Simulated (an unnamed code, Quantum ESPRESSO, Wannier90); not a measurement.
# Ballistic channels from Wannier functions: straight Zr chain, spacing 2.42 Å, part 5 of 6

How many channels does the wire offer, and does a small Wannier basis get them right? The wire: straight Zr chain, spacing 2.42 Å.

Quantum ESPRESSO 7.5 and Wannier90 3.1.0; plane-wave DFT, PBE, GBRV ultrasoft pseudopotentials; cross-check by the unnamed code with PAW datasets.

So far. Step 9 (Wannier functions and transport): Disentanglement stopped at its cap on iterations, so these spreads are not final. Step 9 (Wannier functions and transport): At least 1 of the functions sits far from every atom, off the bonds: the outer window has let in states of the vacuum, so the basis is not the atomic one that was projected.

## (12) Localisation, bands and conductance, with dis_froz_max − E_F = -2.0

Level of this step: maximally localised Wannier functions and ballistic conductance; plane-wave DFT, PBE, GBRV ultrasoft pseudopotentials (Wannier90).

How much does a setting matter? One run is repeated with a change.

File wan_w.win:

```
num_wann = 9
num_bands = 35
num_iter = 200
num_print_cycles = 20
conv_tol = 1e-8
conv_window = 5
guiding_centres = true
dis_num_iter = 1500
dis_conv_tol = 1e-8
dis_win_min = -11.8757
dis_win_max = 19.1243
dis_froz_max = -2.8757
search_shells = 120
fermi_energy = -0.8757

transport = true
transport_mode = bulk
one_dim_axis = z
dist_cutoff = 16.83
dist_cutoff_mode = one_dim
tran_win_min = -4.0
tran_win_max = 2.0
tran_energy_step = 0.02

bands_plot = true
bands_num_points = 96
begin kpoint_path
G 0.0 0.0 0.0 Z 0.0 0.0 0.5
end kpoint_path

begin projections
Zr:s;p;d
end projections

begin unit_cell_cart
ang
  8.0000000000 0.0000000000 0.0000000000
  0.0000000000 8.0000000000 0.0000000000
  0.0000000000 0.0000000000 2.4180000000
end unit_cell_cart

begin atoms_frac
  Zr 0.0000000000 0.0000000000 0.0000000000
end atoms_frac

mp_grid = 1 1 14
begin kpoints
  0.0 0.0 0.0000000000
  0.0 0.0 0.0714285714
  0.0 0.0 0.1428571429
  0.0 0.0 0.2142857143
  0.0 0.0 0.2857142857
  0.0 0.0 0.3571428571
  0.0 0.0 0.4285714286
  0.0 0.0 0.5000000000
  0.0 0.0 0.5714285714
  0.0 0.0 0.6428571429
  0.0 0.0 0.7142857143
  0.0 0.0 0.7857142857
  0.0 0.0 0.8571428571
  0.0 0.0 0.9285714286
end kpoints
```

The run is started by

```
$ OMP_NUM_THREADS=1 wannier90.x wan_w > wan_w.run.log
```

Log:

```text
[banner, memory and clock lines left out]
+---------------------------------------------------+
             |                                                   |
             |                   WANNIER90                       |
             |                                                   |
             +---------------------------------------------------+
             |                                                   |
             |        Welcome to the Maximally-Localized         |
             |        Generalized Wannier Functions code         |
             |                             |
             |                                                   |
             |                                                   |
             |  Wannier90 Developer Group:                       |
             |    Giovanni Pizzi    (EPFL)                       |
             |    Valerio Vitale    (Cambridge)                  |
             |    David Vanderbilt  (Rutgers University)         |
             |    Nicola Marzari    (EPFL)                       |
             |    Ivo Souza         (Universidad del Pais Vasco) |
             |    Arash A. Mostofi  (Imperial College London)    |
             |    Jonathan R. Yates (University of Oxford)       |
             |                                                   |
             |  For the full list of Wannier90 3.x authors,      |
             |  please check the code documentation and the      |
             |  README on the GitHub page of the code            |
             |                                                   |
             |                                                   |
             |                                                   |
             |  [ref] "Wannier90 as a community code:            |
             |        new features and applications",            |
             |        165902 (2020).                             |
             |            |
             |                                                   |
             |  in any publications arising from the use of      |
             |                                                   |
             |  [ref] "Maximally Localized Generalised Wannier   |
             |         Functions for Composite Energy Bands"     |
             |         N. Marzari and D. Vanderbilt              |
             |         Phys. Rev. B 56 12847 (1997)              |
             |                                                   |
             |  [ref] "Maximally Localized Wannier Functions     |
             |         for Entangled Energy Bands"               |
             |         I. Souza, N. Marzari and D. Vanderbilt    |
             |         Phys. Rev. B 65 035109 (2001)             |
             |                                                   |
             |                                                   |
             | Copyright (c) 1996-2020                           |
             |        The Wannier90 Developer Group and          |
             |        individual contributors                    |
             |                                                   |
             |      Release: 3.1.0        5th March    2020      |
             |                                                   |
             | This program is free software; you can            |
             | redistribute it and/or modify it under the terms  |
             | of the GNU General Public License as published by |
             | the Free Software Foundation; either version 2 of |
             | the License, or (at your option) any later version|
             |                                                   |
             | This program is distributed in the hope that it   |
             | will be useful, but WITHOUT ANY WARRANTY; without |
             | even the implied warranty of MERCHANTABILITY or   |
             | FITNESS FOR A PARTICULAR PURPOSE. See the GNU     |
             | General Public License for more details.          |
             |                                                   |
             | You should have received a copy of the GNU General|
             | Public License along with this program; if not,   |
             | write to the Free Software Foundation, Inc.,      |
             | 675 Mass Ave, Cambridge, MA 02139, USA.           |
             |                                                   |
             +---------------------------------------------------+
             +---------------------------------------------------+

 ******************************************************************************
 * -> Using CODATA 2006 constant values                                       *
 *    (                      *
 * -> Using Bohr value from CODATA                                            *
 ******************************************************************************

 Running in serial (with parallel executable)

                                    ------
                                    SYSTEM
                                    ------

                              Lattice Vectors (Ang)
                    a_1     8.000000   0.000000   0.000000
                    a_2     0.000000   8.000000   0.000000
                    a_3     0.000000   0.000000   2.418000

                   Unit Cell Volume:     154.75200  (Ang^3)

                        Reciprocal-Space Vectors (Ang^-1)
                    b_1     0.785398   0.000000   0.000000
                    b_2     0.000000   0.785398   0.000000
                    b_3     0.000000   0.000000   2.598505

 *----------------------------------------------------------------------------*
 |   Site       Fractional Coordinate          Cartesian Coordinate (Ang)     |
 +----------------------------------------------------------------------------+
 | Zr   1   0.00000   0.00000   0.00000   |    0.00000   0.00000   0.00000    |
 *----------------------------------------------------------------------------*
                                ------------
                                K-POINT GRID
                                ------------

             Grid size =  1 x  1 x 14      Total points =   14

 *---------------------------------- MAIN ------------------------------------*
 |  Number of Wannier Functions               :                 9             |
 |  Number of Objective Wannier Functions     :                 9             |
 |  Number of input Bloch states              :                35             |
 |  Output verbosity (1=low, 5=high)          :                 1             |
[...]
Delta: O_D=  0.3394455E-02 O_OD= -0.2865330E-01 O_TOT= -0.2525885E-01 <-- DLTA
 Cycle:     40
[...]
Sum of centres and spreads ( -1.649934, -1.597593, -1.151232 )    13.47129959

     40    -0.668E-01     0.6347983605       13.4712995950       6.28  <-- CONV
        O_D=      0.0280617 O_OD=      1.4886705 O_TOT=     13.4712996 <-- SPRD
 Delta: O_D=  0.5807764E-02 O_OD= -0.7264990E-01 O_TOT= -0.6684214E-01 <-- DLTA
 Cycle:     60
[...]
Sum of centres and spreads ( -1.654834, -1.615394, -1.151100 )    13.42151542

     60    -0.112E-03     0.0263352889       13.4215154188       6.30  <-- CONV
        O_D=      0.0194187 O_OD=      1.4475294 O_TOT=     13.4215154 <-- SPRD
 Delta: O_D= -0.6692231E-05 O_OD= -0.1051034E-03 O_TOT= -0.1117956E-03 <-- DLTA
 Cycle:     80
[...]
Sum of centres and spreads ( -1.652730, -1.617247, -1.151094 )    13.42048441

     80    -0.410E-04     0.0184946555       13.4204844073       6.32  <-- CONV
        O_D=      0.0195009 O_OD=      1.4464162 O_TOT=     13.4204844 <-- SPRD
 Delta: O_D= -0.3130921E-04 O_OD= -0.9719935E-05 O_TOT= -0.4102915E-04 <-- DLTA
 Cycle:    100
[...]
Sum of centres and spreads ( -1.651551, -1.618267, -1.151096 )    13.41981057

    100    -0.316E-04     0.0160368136       13.4198105717       6.34  <-- CONV
        O_D=      0.0195028 O_OD=      1.4457404 O_TOT=     13.4198106 <-- SPRD
 Delta: O_D=  0.3761517E-04 O_OD= -0.6922623E-04 O_TOT= -0.3161106E-04 <-- DLTA

 Writing checkpoint file wan_w.chk... done

 Cycle:    120
[...]
Sum of centres and spreads ( -1.651055, -1.618743, -1.151097 )    13.41914953

    120    -0.383E-04     0.0159231592       13.4191495331       6.36  <-- CONV
        O_D=      0.0193944 O_OD=      1.4451878 O_TOT=     13.4191495 <-- SPRD
 Delta: O_D= -0.9887770E-05 O_OD= -0.2843732E-04 O_TOT= -0.3832509E-04 <-- DLTA
 Cycle:    140
[...]
Sum of centres and spreads ( -1.651070, -1.618515, -1.151093 )    13.41840973

    140    -0.405E-04     0.0189299700       13.4184097307       6.39  <-- CONV
        O_D=      0.0194988 O_OD=      1.4443435 O_TOT=     13.4184097 <-- SPRD
 Delta: O_D= -0.3111952E-04 O_OD= -0.9363474E-05 O_TOT= -0.4048299E-04 <-- DLTA
 Cycle:    160
[...]
Sum of centres and spreads ( -1.651780, -1.617742, -1.151093 )    13.41748894

    160    -0.559E-04     0.0213642812       13.4174889397       6.41  <-- CONV
        O_D=      0.0195017 O_OD=      1.4434199 O_TOT=     13.4174889 <-- SPRD
 Delta: O_D=  0.4996279E-04 O_OD= -0.1058742E-03 O_TOT= -0.5591142E-04 <-- DLTA
 Cycle:    180
[...]
Sum of centres and spreads ( -1.653287, -1.616321, -1.151096 )    13.41620508

    180    -0.831E-04     0.0234706489       13.4162050840       6.43  <-- CONV
        O_D=      0.0193441 O_OD=      1.4422937 O_TOT=     13.4162051 <-- SPRD
 Delta: O_D= -0.1117277E-04 O_OD= -0.7197307E-04 O_TOT= -0.8314584E-04 <-- DLTA
 Cycle:    200
[...]
Sum of centres and spreads ( -1.654719, -1.614346, -1.151091 )    13.41445116

    200    -0.981E-04     0.0297166032       13.4144511589       6.45  <-- CONV
        O_D=      0.0194653 O_OD=      1.4404185 O_TOT=     13.4144512 <-- SPRD
 Delta: O_D= -0.4702026E-04 O_OD= -0.5103824E-04 O_TOT= -0.9805850E-04 <-- DLTA

 Writing checkpoint file wan_w.chk... done

 Final State
[...]
WF centre and spread    2  ( -1.760132, -1.732941, -1.205638 )     1.80505727
  WF centre and spread    3  ( -1.317246,  0.436398,  0.015383 )     1.69808194
  WF centre and spread    4  (  0.417694, -1.326072,  0.015583 )     1.67746744
  WF centre and spread    5  ( -0.000018,  0.000067,  0.013257 )     1.51686637
  WF centre and spread    6  ( -0.001850,  0.007798, -0.002316 )     1.18089900
  WF centre and spread    7  (  0.007496, -0.002393, -0.002525 )     1.18077719
  WF centre and spread    8  (  0.276569,  0.056085,  0.001135 )     1.32261646
  WF centre and spread    9  ( -0.140818, -0.062093,  0.000517 )     1.25324653
  Sum of centres and spreads ( -1.654719, -1.614346, -1.151091 )    13.41445116

         Spreads (Ang^2)       Omega I      =    11.954567350
        ================       Omega D      =     0.019465264
                               Omega OD     =     1.440418545
    Final Spread (Ang^2)       Omega Total  =    13.414451159

 Writing checkpoint file wan_w.chk... done

 *---------------------------------------------------------------------------*
 |                               PLOTTING                                    |
 *---------------------------------------------------------------------------*

 Translated centres
    translation centre in fractional coordinate:  0.000000  0.000000  0.000000
  WF centre     1  (  0.863584,  1.008804,  0.013512 )
  WF centre     2  ( -1.760132, -1.732941, -1.205638 )
  WF centre     3  ( -1.317246,  0.436398,  0.015383 )
  WF centre     4  (  0.417694, -1.326072,  0.015583 )
  WF centre     5  ( -0.000018,  0.000067,  0.013257 )
  WF centre     6  ( -0.001850,  0.007798, -0.002316 )
  WF centre     7  (  0.007496, -0.002393, -0.002525 )
  WF centre     8  (  0.276569,  0.056085,  0.001135 )
  WF centre     9  ( -0.140818, -0.062093,  0.000517 )

 Calculating interpolated band-structure

 *---------------------------------------------------------------------------*
 |                              TRANSPORT                                    |
 *---------------------------------------------------------------------------*

 Calculation of Quantum Conductance and DoS: bulk mode

 Maximum imaginary part of the real-space Hamiltonian:     0.066407

     Maximum real part of the real-space Hamiltonian at each lattice point
            Lattice point R           Max |H_ij(R)|
                  -8                     0.000000
                  -7                     0.001966
                  -6                     0.003427
                  -5                     0.006695
                  -4                     0.013852
                  -3                     0.054020
                  -2                     0.285909
                  -1                     2.927412
                   0                     6.267191
                   1                     2.927412
                   2                     0.285909
                   3                     0.054020
                   4                     0.013852
                   5                     0.006695
                   6                     0.003427
                   7                     0.001966
                   8                     0.000000

 Number of unit cells inside the principal layer:     7
 Number of Wannier Functions inside the principal layer:    63

 Calculating quantum conductance and density of states... done

 All done: wannier90 exiting
[key lines of the parts left out:]
|  Fermi energy (eV)                         :            -0.876             |
```

The changed values were drawn from a wide range, not chosen for quality; the comparison shows what they did here together.

The total spread is 13.4 against 15.3 Å². Between −2 and 1.5 eV the channel count differs from the first run's at 55 % of the energies, and at the Fermi level it is 4 against 6. The frozen window now ends below the Fermi level, so the states there are no longer held.

(Part 5 of 6 ends here.)

[Logs are printed without paths, hosts, clocks, repeated set-up lines and the standing remarks that a program may print on its own settings, such as how far it seeks lower states.]

[Hosts, paths, dates, database ids (printed as entryN), source tags and the programs' standing remarks are cut or masked in the printed files.]

[Maps of the electrostatic potential energy from the unnamed code leave out the sawtooth potential of an applied field or a dipole correction, so their vacuum need not be flat; planar profiles and work functions include it.]
